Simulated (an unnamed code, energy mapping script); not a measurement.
# NaTiS2 in the alpha-NaFeO2 structure: J from the energies of magnetic orders, part 2 of 2

Wanted: the magnetic order of NaTiS2 in the alpha-NaFeO2 structure, its couplings and an estimate of its ordering temperature, by LDA.

LDA; plane waves, collinear spin, no spin–orbit coupling.

So far. Step 5 (Uncompensated ++− start in cell B (12 atoms)): The run ends ferromagnetic, not as typed: a moment turned or collapsed in the SCF or in the program's search for a lower state. Step 6 (Parallel start in cell C (8 atoms)): The run ends antiferromagnetic, not as typed: a moment turned or collapsed in the SCF or in the program's search for a lower state.

## (7) Run 6 (parallel; cell D, 8 atoms)

The parallel order again, as the reference for this cell.

This run holds the same structure in another cell (b 3.651 → 6.324 Å, c 13.094 → 6.797 Å, α 82.0 → 108.1°, β 82.0 → 90.0°, γ 60.0 → 90.0°).

The input, input.yaml:

```yaml
crystal:
  lattice:
    - [-1.825621054, 3.162068421, 0.0]
    - [-5.476863162, -3.162068421, 0.0]
    - [1.825621054, 1.054022807, 6.461433199]
  atoms:
    - { symbol: Na, position: [0.5, 0.5, 0.0] }
    - { symbol: Na, position: [0.0, 0.0, 0.0] }
    - { symbol: Ti, position: [0.5, 0.0, 0.5], spin: 1.0 }
    - { symbol: Ti, position: [0.0, 0.5, 0.5], spin: 1.0 }
    - { symbol: S, position: [0.5, 0.738332849, 0.714998547] }
    - { symbol: S, position: [0.0, 0.238332849, 0.714998547] }
    - { symbol: S, position: [0.5, 0.261667151, 0.285001453] }
    - { symbol: S, position: [0.0, 0.761667151, 0.285001453] }
magnetization:
  spin_polarized: true
kpoints:
  mp_grid: { grid: [7, 5, 4] }
hamiltonian:
  xc: lda
scf:
  occupations: { method: fermi_dirac, width: 0.05 }
output:
  eigenvalues: true
```

The run is started by

```bash
$ dft run input.yaml --threads 4 --pin off --max-ram 8192MiB --backend cpu --events-out ev --progress --plain --runs-dir out
```

Numbers of over 12 decimals in the logs are rounded to 6 here.

What it wrote:

```text
[...]
Crystal: 8 atoms, lattice volume = 149.201 Å³
Basis set: ecut = 420 eV, 2901 PW (Γ)
Bands: 42, of which v1, the nominal top of the filled ones, is band 33 counted from 1 (32 counted from 0)
Symmetry: 8 space group operations
[...]
k-points: 44 of 140
[...]
Starting moments: Σ|m| = 2 μB on 2 of 8 sites
[...]
k-point 0 ↑: bands = [... 29 lower, 6.0136, 6.4750, 6.4750, 7.1577, 7.6347, 7.6374, 8.0536, 8.4314, ... 5 higher]
  k-point 1 ↑: bands = [... 29 lower, 5.2523, 6.4244, 6.4244, 7.2990, 7.6393, 7.6420, 8.2349, 8.4308, ... 5 higher]
  k-point 2 ↑: bands = [... 29 lower, 5.1953, 6.3746, 6.3747, 7.4187, 7.6434, 7.6460, 8.3139, 8.4302, ... 5 higher]
  k-point 43 ↓: bands = [... 29 lower, 4.9637, 4.9656, 5.2227, 7.7410, 7.7800, 8.8547, 8.8562, 9.0601, ... 5 higher]
[key lines of the parts left out:]
SCF converged after 12 iterations
Magnetization: 1.2021 μB (33.6010 up, 32.3990 down)
Free energy (F): -11323.143325 eV
Fermi energy:    7.871233 eV
```

Elapsed: 13 s, on 4 threads of Arm Neoverse V1, shared host; peak memory 0.72 GiB; 49 s of CPU time.

The run ends ferromagnetic. For each magnetic atom its energy differs from the parallel run of the first cell by 0.13 meV, an error that one common reference would have brought in.

## (8) Order 7: compensated +−, cell D of 8 atoms

Reversing part of the moments probes the couplings between the two sets.

input.yaml, as its differences from that of step 7:

```diff
@@ -9,3 +9,3 @@
     - { symbol: Ti, position: [0.5, 0.0, 0.5], spin: 1.0 }
-    - { symbol: Ti, position: [0.0, 0.5, 0.5], spin: 1.0 }
+    - { symbol: Ti, position: [0.0, 0.5, 0.5], spin: -1.0 }
     - { symbol: S, position: [0.5, 0.738332849, 0.714998547] }
```

What it wrote:

```text
[...]
Crystal: 8 atoms, lattice volume = 149.201 Å³
Basis set: ecut = 420 eV, 2901 PW (Γ)
Bands: 42, of which v1, the nominal top of the filled ones, is band 33 counted from 1 (32 counted from 0)
Symmetry: 4 space group operations
[...]
k-points: 44 of 140
[...]
Starting moments: Σ|m| = 2 μB on 2 of 8 sites
[...]
k-point 0 ↑: bands = [... 29 lower, 6.0136, 6.4750, 6.4750, 7.1577, 7.6347, 7.6374, 8.0536, 8.4315, ... 5 higher]
  k-point 1 ↑: bands = [... 29 lower, 5.2523, 6.4244, 6.4244, 7.2990, 7.6393, 7.6420, 8.2349, 8.4308, ... 5 higher]
  k-point 2 ↑: bands = [... 29 lower, 5.1953, 6.3746, 6.3747, 7.4187, 7.6434, 7.6460, 8.3139, 8.4302, ... 5 higher]
  k-point 43 ↓: bands = [... 29 lower, 4.9637, 4.9656, 5.2227, 7.7410, 7.7800, 8.8547, 8.8562, 9.0601, ... 5 higher]
[key lines of the parts left out:]
SCF converged after 20 iterations
Magnetization: 1.2021 μB (33.6010 up, 32.3990 down)
Free energy (F): -11323.143325 eV
Fermi energy:    7.871247 eV
```

It took 21 s on 4 threads; peak memory 0.74 GiB; 81 s of CPU time.

The run ends ferromagnetic, not as typed: a moment turned or collapsed in the SCF or in the program's search for a lower state.

## (9) Order 8: parallel, cell E of 12 atoms

The parallel order again, as the reference for this cell.

The input, input.yaml:

```yaml
crystal:
  lattice:
    - [-5.476863162, -3.162068421, 0.0]
    - [-5.476863162, 3.162068421, 0.0]
    - [-1.825621054, -1.054022807, -6.461433199]
  atoms:
    - { symbol: Na, position: [0.666666667, 0.666666667, 0.0] }
    - { symbol: Na, position: [0.333333333, 0.333333333, 0.0] }
    - { symbol: Na, position: [0.0, 0.0, 0.0] }
    - { symbol: Ti, position: [0.166666667, 0.666666667, 0.5], spin: 1.0 }
    - { symbol: Ti, position: [0.833333333, 0.333333333, 0.5], spin: 1.0 }
    - { symbol: Ti, position: [0.5, 0.0, 0.5], spin: 1.0 }
    - { symbol: S, position: [0.904999516, 0.666666667, 0.285001453] }
    - { symbol: S, position: [0.571666182, 0.333333333, 0.285001453] }
    - { symbol: S, position: [0.238332849, 0.0, 0.285001453] }
    - { symbol: S, position: [0.428333818, 0.666666667, 0.714998547] }
    - { symbol: S, position: [0.095000484, 0.333333333, 0.714998547] }
    - { symbol: S, position: [0.761667151, 0.0, 0.714998547] }
magnetization:
  spin_polarized: true
kpoints:
  mp_grid: { grid: [5, 5, 4] }
hamiltonian:
  xc: lda
scf:
  occupations: { method: fermi_dirac, width: 0.05 }
output:
  eigenvalues: true
```

What it wrote:

```text
[...]
Crystal: 12 atoms, lattice volume = 223.801 Å³
Basis set: ecut = 420 eV, 4369 PW (Γ)
Bands: 63, of which v1, the nominal top of the filled ones, is band 50 counted from 1 (49 counted from 0)
Symmetry: 12 space group operations
[...]
k-points: 33 of 100
[...]
Starting moments: Σ|m| = 3 μB on 3 of 12 sites
[...]
k-point 0 ↑: bands = [... 46 lower, 6.4757, 6.4757, 7.6363, 7.6366, 8.0565, 8.0627, 8.0627, 8.4781, ... 9 higher]
  k-point 1 ↑: bands = [... 46 lower, 6.4251, 6.4252, 7.6409, 7.6412, 8.0628, 8.0628, 8.2378, 8.4777, ... 9 higher]
  k-point 2 ↑: bands = [... 46 lower, 6.3754, 6.3754, 7.6449, 7.6453, 8.0630, 8.0630, 8.3168, 8.4772, ... 9 higher]
  k-point 32 ↓: bands = [... 46 lower, 5.4836, 5.5282, 7.6354, 7.8243, 8.0417, 8.7620, 8.7974, 8.8639, ... 9 higher]
[key lines of the parts left out:]
SCF converged after 12 iterations
Magnetization: 1.7966 μB (50.3983 up, 48.6017 down)
Free energy (F): -16984.710040 eV
Fermi energy:    7.873202 eV
```

It took 23 s on 4 threads; peak memory 1.1 GiB; 88 s of CPU time.

The run ends ferromagnetic. For each magnetic atom its energy differs from the parallel run of the first cell by 2.64 meV, an error that one common reference would have brought in.

## (10) Uncompensated ++− start in cell E (12 atoms)

Reversing part of the moments probes the couplings between the two sets.

input.yaml, as its differences from that of step 9:

```diff
@@ -11,3 +11,3 @@
     - { symbol: Ti, position: [0.833333333, 0.333333333, 0.5], spin: 1.0 }
-    - { symbol: Ti, position: [0.5, 0.0, 0.5], spin: 1.0 }
+    - { symbol: Ti, position: [0.5, 0.0, 0.5], spin: -1.0 }
     - { symbol: S, position: [0.904999516, 0.666666667, 0.285001453] }
```

What it wrote:

```text
[...]
Crystal: 12 atoms, lattice volume = 223.801 Å³
Basis set: ecut = 420 eV, 4369 PW (Γ)
Bands: 63, of which v1, the nominal top of the filled ones, is band 50 counted from 1 (49 counted from 0)
Symmetry: 4 space group operations
[...]
k-points: 33 of 100
[...]
Starting moments: Σ|m| = 3 μB on 3 of 12 sites
[...]
k-point 0 ↑: bands = [... 46 lower, 6.4757, 6.4757, 7.6363, 7.6366, 8.0565, 8.0627, 8.0628, 8.4781, ... 9 higher]
  k-point 1 ↑: bands = [... 46 lower, 6.4251, 6.4252, 7.6409, 7.6412, 8.0629, 8.0629, 8.2379, 8.4777, ... 9 higher]
  k-point 2 ↑: bands = [... 46 lower, 6.3754, 6.3754, 7.6450, 7.6453, 8.0630, 8.0630, 8.3168, 8.4772, ... 9 higher]
  k-point 32 ↓: bands = [... 46 lower, 5.4836, 5.5282, 7.6355, 7.8243, 8.0417, 8.7620, 8.7974, 8.8640, ... 9 higher]
[key lines of the parts left out:]
SCF converged after 24 iterations
Magnetization: 1.7967 μB (50.3984 up, 48.6016 down)
Free energy (F): -16984.710040 eV
Fermi energy:    7.873224 eV
```

Wall time 43 s (4 threads); peak memory 1.1 GiB.

The run ends ferromagnetic, not as typed: a moment turned or collapsed in the SCF or in the program's search for a lower state.

## (11) Mapping onto a Heisenberg model

Each energy difference is a sum of couplings weighted by the pairs that the order reverses. A few near shells are fitted to the differences by least squares. Energies are those extrapolated to zero occupation width, not the free energies F.

The orders that converged (zero: parallel moments in the same cell):

| order | atoms | energy (meV a magnetic atom) | moments (μB) | moments kept as typed |
| --- | --- | --- | --- | --- |
| parallel in cell A | 8 | 0.00 | 0.44 | yes |
| compensated +− in cell A (typed; ended ferromagnetic) | 8 | 0.00 | 0.44 | no |
| parallel in cell B | 12 | 0.00 | 0.46 | yes |
| uncompensated ++− in cell B (typed; ended ferromagnetic) | 12 | 0.00 | 0.46 | no |
| parallel in cell C (typed; ended antiferromagnetic) | 8 | - | 0.46 | no |
| parallel in cell D | 8 | 0.00 | 0.45 | yes |
| compensated +− in cell D (typed; ended ferromagnetic) | 8 | 0.00 | 0.45 | no |
| parallel in cell E | 12 | 0.00 | 0.45 | yes |
| uncompensated ++− in cell E (typed; ended ferromagnetic) | 12 | 0.00 | 0.45 | no |

No pair of orders in one cell converged with its signs kept, so no coupling can be fitted.

## (12) What came out

| Quantity | Value |
| --- | --- |
| couplings | not obtained |

In words: No pair of a parallel and an opposed order came out as typed: 0 of 9 runs did not finish, and those that did end ferromagnetic and antiferromagnetic. That shows what these starts end on, not which order is the ground state.

[Logs and program files are shortened in this print: banners, set-up blocks, solver, clock and traceback lines can be left out without a mark of their own.]

[Logs are printed without paths, hosts, clocks, repeated set-up lines and the standing remarks that a program may print on its own settings, such as how far it seeks lower states.]

[Hosts, paths, dates, database ids (printed as entryN), source tags and the programs' standing remarks are cut or masked in the printed files.]

[Where a cell is said to come from a database of computed structures, the database is the Materials Project.]
